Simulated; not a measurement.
# The 2H-MoSSe bilayer (2H stacking) between two gates, part 3 of 3

How do the bands of the 2H-MoSSe bilayer (2H stacking) follow a displacement field between two gates?

Plane-wave DFT, PBE-D3(BJ), built-in PAW (the session's first sound run).

So far, gap along the path (eV): step 3 (gated layer, displacement field 0) 0.872; step 4 (displacement field 0.905 V/nm) 0.819; step 5 (displacement field 1.81 V/nm) 0.762; step 6 (displacement field 2.71 V/nm) 0.702.

**7. Gated layer, displacement field 3.62 V/nm**

Input file input.yaml:

```yaml
crystal:
  lattice:
    - [3.2142302082, 0.0, 0.0]
    - [-1.6071151041, 2.7836050139, 0.0]
    - [0.0, 0.0, 49.2580264152]
  atoms:
    - { symbol: Se, position: [0.3333333333, 0.6666666667, 0.4039950735] }
    - { symbol: Mo, position: [0.0, 0.0, 0.438701395] }
    - { symbol: S, position: [0.3333333333, 0.6666666667, 0.4698193425] }
    - { symbol: Se, position: [0.0, 0.0, 0.5301674315] }
    - { symbol: Mo, position: [0.3333333333, 0.6666666667, 0.5648625612] }
    - { symbol: S, position: [0.0, 0.0, 0.5960049265] }
  periodic: [true, true, false]
  symmetry: { detect: true }
kpoints:
  mp_grid: { grid: [24, 24, 1] }
  band_path:
    path: [[0, 0, 0], [0.5, 0, 0], [0.33333333, 0.33333333, 0], [0, 0, 0]]
    npoints: 16
hamiltonian:
  xc: pbe
  dispersion: d3bj
scf:
  occupations: { method: fermi_dirac, width: 0.05 }
  convergence: { dr2_threshold: 1.0e-10 }
output:
  forces: true
  eigenvalues: true
  dos: { projected: true, e_range: [-3, 3], de: 0.01 }
  write_potential: true
  write_density: true
  volumetric_format: npy
  elf: true
external_charges:
  - { charge: 0, barrier: 10, axis: 3, height: 32.858, sigma: 0.25 }
  - { charge: -0.017894, axis: 3, height: 34.358, sigma: 0.5 }
  - { charge: 0, barrier: 10, axis: 3, height: 16.4, sigma: 0.25 }
  - { charge: 0.017894, axis: 3, height: 14.9, sigma: 0.5 }
```

Command:

```
$ dft run input.yaml --threads 4 --pin off --max-ram 6144MiB --backend cpu --events-out ev --progress --plain --runs-dir out
```

Numbers of over 12 decimals in the logs are rounded to 6 here.

What it wrote:

```text
[...]
Crystal: 6 atoms, lattice volume = 440.719 Å³
Basis set: ecut = 420 eV, 8769 PW (Γ), exchange–correlation on 48×48×720 points (8 copies of the dense FFT grid, shifted against one another)
Bands: 44, of which v1, the nominal top of the filled ones, is band 36 counted from 1 (35 counted from 0)
Symmetry: 6 space group operations
[...]
k-points: 61 of 576 (time reversal used)
[...]
--- Band table (eV; the first three rows and the last of 61) ---
  k-point 0: bands = [... 32 lower, -6.3085, -6.3085, -5.7511, -5.0453, -3.2074, -3.2074, -2.8757, -2.8757, ... 4 higher]
  k-point 1: bands = [... 32 lower, -6.3465, -6.3394, -5.7270, -5.0719, -3.2477, -3.1749, -2.9887, -2.9023, ... 4 higher]
  k-point 2: bands = [... 32 lower, -6.4491, -6.4012, -5.7079, -5.1512, -3.3795, -3.2199, -3.1336, -2.9289, ... 4 higher]
  k-point 60: bands = [... 32 lower, -7.9117, -7.2986, -6.0947, -5.1808, -4.4034, -3.4859, -3.3838, -2.7150, ... 4 higher]
[key lines of the parts left out:]
SCF converged after 18 iterations
Free energy (F): -22661.209480 eV
Fermi energy:    -4.764481 eV
```

It took 37 s on 4 threads of Intel Xeon 6975P-C (Granite Rapids), shared host; peak memory 1.5 GiB.

The gap, the smaller of path and mesh, is 0.642 eV.

**8. Gated layer, displacement field -1.81 V/nm**

Changes to input.yaml since step 7:

```diff
@@ -35,4 +35,4 @@
   - { charge: 0, barrier: 10, axis: 3, height: 32.858, sigma: 0.25 }
-  - { charge: -0.017894, axis: 3, height: 34.358, sigma: 0.5 }
+  - { charge: 0.008947, axis: 3, height: 34.358, sigma: 0.5 }
   - { charge: 0, barrier: 10, axis: 3, height: 16.4, sigma: 0.25 }
-  - { charge: 0.017894, axis: 3, height: 14.9, sigma: 0.5 }
+  - { charge: -0.008947, axis: 3, height: 14.9, sigma: 0.5 }
```

What it wrote:

```text
[...]
Crystal: 6 atoms, lattice volume = 440.719 Å³
Basis set: ecut = 420 eV, 8769 PW (Γ), exchange–correlation on 48×48×720 points (8 copies of the dense FFT grid, shifted against one another)
Bands: 44, of which v1, the nominal top of the filled ones, is band 36 counted from 1 (35 counted from 0)
Symmetry: 6 space group operations
[...]
k-points: 61 of 576 (time reversal used)
[...]
--- Band table (eV; the first three rows and the last of 61) ---
  k-point 0: bands = [... 32 lower, -6.4690, -6.4690, -5.7363, -5.1310, -2.9739, -2.9739, -2.6025, -2.6025, ... 4 higher]
  k-point 1: bands = [... 32 lower, -6.5065, -6.4637, -5.7226, -5.1625, -3.0116, -2.9447, -2.7147, -2.6259, ... 4 higher]
  k-point 2: bands = [... 32 lower, -6.6075, -6.4564, -5.7086, -5.2619, -3.1170, -2.9695, -2.9076, -2.6492, ... 4 higher]
  k-point 60: bands = [... 32 lower, -7.8661, -7.4633, -5.8411, -5.3374, -4.1502, -3.6469, -3.1796, -2.4561, ... 4 higher]
[key lines of the parts left out:]
SCF converged after 18 iterations
Free energy (F): -22661.267247 eV
Fermi energy:    -4.693559 eV
```

Run time: 40 s. Hardware: 4 threads; peak memory 1.5 GiB; 2.6 min of CPU time.

The gap, the smaller of path and mesh, is 0.965 eV.

**9. The series together**

This step: plane-wave DFT, PBE-D3(BJ), built-in PAW; response to a displacement field between two gates.

The potential behind each gate is read from every run and counted from the uncharged case.

This step gave:

```
electrostatic distance between the gates : 8.695 Å
geometric distance between the gates     : 19.46 Å
```

Electron's potential behind the upper gate less behind the lower, less the value without field. Table of step of the electron's potential energy between the gates by displacement field D/eps0:

| displacement field D/eps0 (V/nm) | step of the electron's potential energy between the gates (eV) |
| --- | --- |
| -1.81 | -1.58 |
| 0.00 | 0 |
| 0.90 | 0.787 |
| 1.81 | 1.57 |
| 2.71 | 2.36 |
| 3.62 | 3.14 |

The smaller of the gaps on the path and on the k-mesh, counted as 0 under 0.03 eV. Table of gap by displacement field D/eps0:

| displacement field D/eps0 (V/nm) | gap (eV) |
| --- | --- |
| -1.81 | 0.965 |
| 0.00 | 0.872 |
| 0.90 | 0.819 |
| 1.81 | 0.762 |
| 2.71 | 0.702 |
| 3.62 | 0.642 |

By hand: 3.62 V/nm over the 19.46 Å between the sheets would give 7.04 V in vacuum; the run has 3.14 V, as over 8.68 Å.

**10. Varying the input: hamiltonian.dispersion = "d4"**

This step: plane-wave DFT, PBE-D3(BJ), built-in PAW, but for the change named below.

A run with a changed input: it repeats the earlier run at 0.905 V/nm with hamiltonian.dispersion from d3bj to d4.

input.yaml, the sections that differ from step 8:

```yaml
hamiltonian:
  xc: pbe
  dispersion: d4
output:
  forces: true
  eigenvalues: true
  write_potential: true
  write_density: true
  volumetric_format: npy
external_charges:
  - { charge: 0, barrier: 10, axis: 3, height: 32.858, sigma: 0.25 }
  - { charge: -0.004474, axis: 3, height: 34.358, sigma: 0.5 }
  - { charge: 0, barrier: 10, axis: 3, height: 16.4, sigma: 0.25 }
  - { charge: 0.004474, axis: 3, height: 14.9, sigma: 0.5 }
# crystal, kpoints, scf: as in step 8
```

What it wrote:

```text
[...]
Crystal: 6 atoms, lattice volume = 440.719 Å³
Basis set: ecut = 420 eV, 8769 PW (Γ), exchange–correlation on 48×48×720 points (8 copies of the dense FFT grid, shifted against one another)
Bands: 44, of which v1, the nominal top of the filled ones, is band 36 counted from 1 (35 counted from 0)
Symmetry: 6 space group operations
[...]
k-points: 61 of 576 (time reversal used)
[...]
SCF iter   1: F=—  HF=-22663.747001 eV  |F-HF|=—  |Δ(HF+E_count)|=         —  Δρ=4.00e-2  dr2=1.10e1  ethr=3.10e-3  ⟨swp⟩=19.0  Hψ=20140  notcnv=0
[...]
SCF iter  18: F=-22661.317492 eV  HF=-22661.317492 eV  |F-HF|=1.05e-9  |Δ(HF+E_count)|=   1.25e-9  Δρ=5.68e-8  dr2=1.42e-11  ethr=1.00e-12  ⟨swp⟩=24.8  Hψ=21537  notcnv=0
SCF 1 converged in 18 iterations: F = -22661.317492 eV  dr2 = 1.42e-11
[...]
SCF converged after 18 iterations
Free energy (F): -22661.317492 eV
[...]
Internal energy: -22661.317477 eV  (E = F + TS)
E sigma→0 (E₀):  -22661.317485 eV
Entropy (-TS):   -0.000016 eV (-0.003 meV/atom)
Fermi energy:    -4.729252 eV
[...]
--- Forces (eV/Å), atoms and charges each counted from 1 ---
  atom   1  Se     0.00000000    -0.00000000     0.02138582
  atom   2  Mo     0.00000000    -0.00000000    -0.00808154
  atom   3  S     -0.00000000    -0.00000000    -0.02284130
  atom   4  Se     0.00000000     0.00000000     0.02265034
  atom   5  Mo    -0.00000000     0.00000000     0.01277771
  atom   6  S      0.00000000     0.00000000    -0.02284345
  external charge   1     0.00000000     0.00000000     0.00403007
  external charge   2     0.00000000     0.00000000    -0.00020250
  external charge   3     0.00000000     0.00000000    -0.00707815
  external charge   4     0.00000000     0.00000000     0.00020225
  max |Σ_I F_I| component, the external charges' with the atoms': 7.46e-7 eV/Å
--- Band table (eV; the first three rows and the last of 61) ---
  k-point 0: bands = [... 32 lower, -6.3837, -6.3837, -5.7337, -5.0948, -3.0882, -3.0882, -2.7371, -2.7371, ... 4 higher]
  k-point 1: bands = [... 32 lower, -6.4214, -6.3961, -5.7157, -5.1242, -3.1271, -3.0574, -2.8500, -2.7622, ... 4 higher]
  k-point 2: bands = [... 32 lower, -6.5232, -6.4228, -5.7002, -5.2137, -3.2444, -3.0943, -3.0179, -2.7874, ... 4 higher]
  k-point 60: bands = [... 32 lower, -7.9070, -7.3776, -5.9656, -5.2542, -4.2749, -3.5611, -3.2741, -2.5835, ... 4 higher]
```

It took 37 s on 4 threads; peak memory 1.4 GiB; 2.4 min of CPU time.

This step gave:

| Property | Result |
| --- | --- |
| gap along the path | 0.8186 eV |
| smallest direct gap along the path | 0.9793 eV |
| gap, the smaller of path and mesh | 0.8186 eV |
| potential beyond the upper barrier and gate, less the barrier, from the Fermi level | 5.831 eV |

The electronic bands at the labelled points (eV, zero at the Fermi level of the run, which the smearing sets inside the gap):

| point | band 33 | band 34 | band 35 | band 36 | band 37 | band 38 | band 39 | band 40 |
| --- | --- | --- | --- | --- | --- | --- | --- | --- |
| Γ | -1.65 | -1.65 | -1.00 | -0.37 | 1.64 | 1.64 | 1.99 | 1.99 |
| halfway | -2.07 | -1.90 | -1.77 | -1.20 | 0.70 | 1.15 | 1.39 | 1.87 |
| M | -1.92 | -1.89 | -1.20 | -1.16 | 0.97 | 1.35 | 1.68 | 2.10 |
| halfway | -2.78 | -2.43 | -1.47 | -0.75 | 0.84 | 1.52 | 1.68 | 1.97 |
| K | -3.18 | -2.65 | -1.24 | -0.53 | 0.45 | 1.17 | 1.46 | 2.15 |
| halfway | -2.28 | -1.83 | -1.69 | -1.11 | 0.45 | 1.09 | 1.16 | 1.68 |
| Γ | -1.65 | -1.65 | -1.00 | -0.37 | 1.64 | 1.64 | 1.99 | 1.99 |

| quantity | this run | earlier run | difference |
| --- | --- | --- | --- |
| gap along the path (eV) | 0.8186 | 0.8186 | 0 |
| smallest direct gap along the path (eV) | 0.9793 | 0.9793 | 0 |
| potential beyond the upper barrier and gate, less the barrier, from the Fermi level (eV) | 5.831 | 5.831 | 0 |

Nothing in the table moves by 0.01 in its unit.

**11. Varying the input**

An input spoilt on purpose, to show how the run answers: it repeats the earlier run at 0.905 V/nm with hamiltonian.hubbard to sites: [species: Se, l: f, u_eff: 4.0], and scf.max_iter set to 60.

Changes to input.yaml since step 10:

```diff
@@ -21,3 +21,4 @@
   xc: pbe
-  dispersion: d4
+  dispersion: d3bj
+  hubbard: { sites: [{ species: Se, l: f, u_eff: 4.0 }] }
 scf:
@@ -25,2 +26,3 @@
   convergence: { dr2_threshold: 1.0e-10 }
+  max_iter: 60
 output:
```

What it wrote:

```text
Error: inconsistent input (hamiltonian.hubbard.sites[].l, hamiltonian.hubbard.sites[].shell): the file of Se doesn't list 4f, and it can't be added: PBE doesn't bind the shell 4f of the free atom, whose level lies at +1.12 eV. Type an atom or ion with it (hamiltonian.pseudopotentials.projection_atoms), take another file or name another shell
```

The job ended after 0.07 s (4 threads; peak memory 0.11 GiB).

The program refused the input before any cycle.

The program's message: “Error: inconsistent input (hamiltonian.hubbard.sites[].l, hamiltonian.hubbard.sites[].shell): the file of Se doesn't list 4f, and it can't be added: PBE doesn't bind the shell 4f of the free atom, who …”

The fault put into the input: a U on a shell that isn't there.

**12. Outcome**

* gap with uncharged gates: 0.872 eV
* electrostatic distance between the gates: 8.69 Å
* geometric distance between the gates: 19.5 Å
* gap at 3.62 V/nm: 0.642 eV

What this shows: The gap goes from 0.87 to 0.64 eV at 3.6 V/nm. The layers screen the field: the voltage is that of a vacuum gap 10.8 Å narrower than the real distance. The gates are charged sheets behind model barriers, not atoms. Gaps are the smaller of those on the path and on the mesh; band edges between these points would make them smaller still. Spin-orbit coupling is left out, which matters for the bands of elements this heavy.

[Logs are printed without paths, hosts, clocks, repeated set-up lines and the standing remarks that a program may print on its own settings, such as how far it seeks lower states.]

[Hosts, paths, dates, database ids (printed as entryN), source tags and the programs' standing remarks are cut or masked in the printed files.]

[Maps of the electrostatic potential energy from the program leave out the sawtooth potential of an applied field or a dipole correction, so their vacuum need not be flat; planar profiles and work functions include it.]
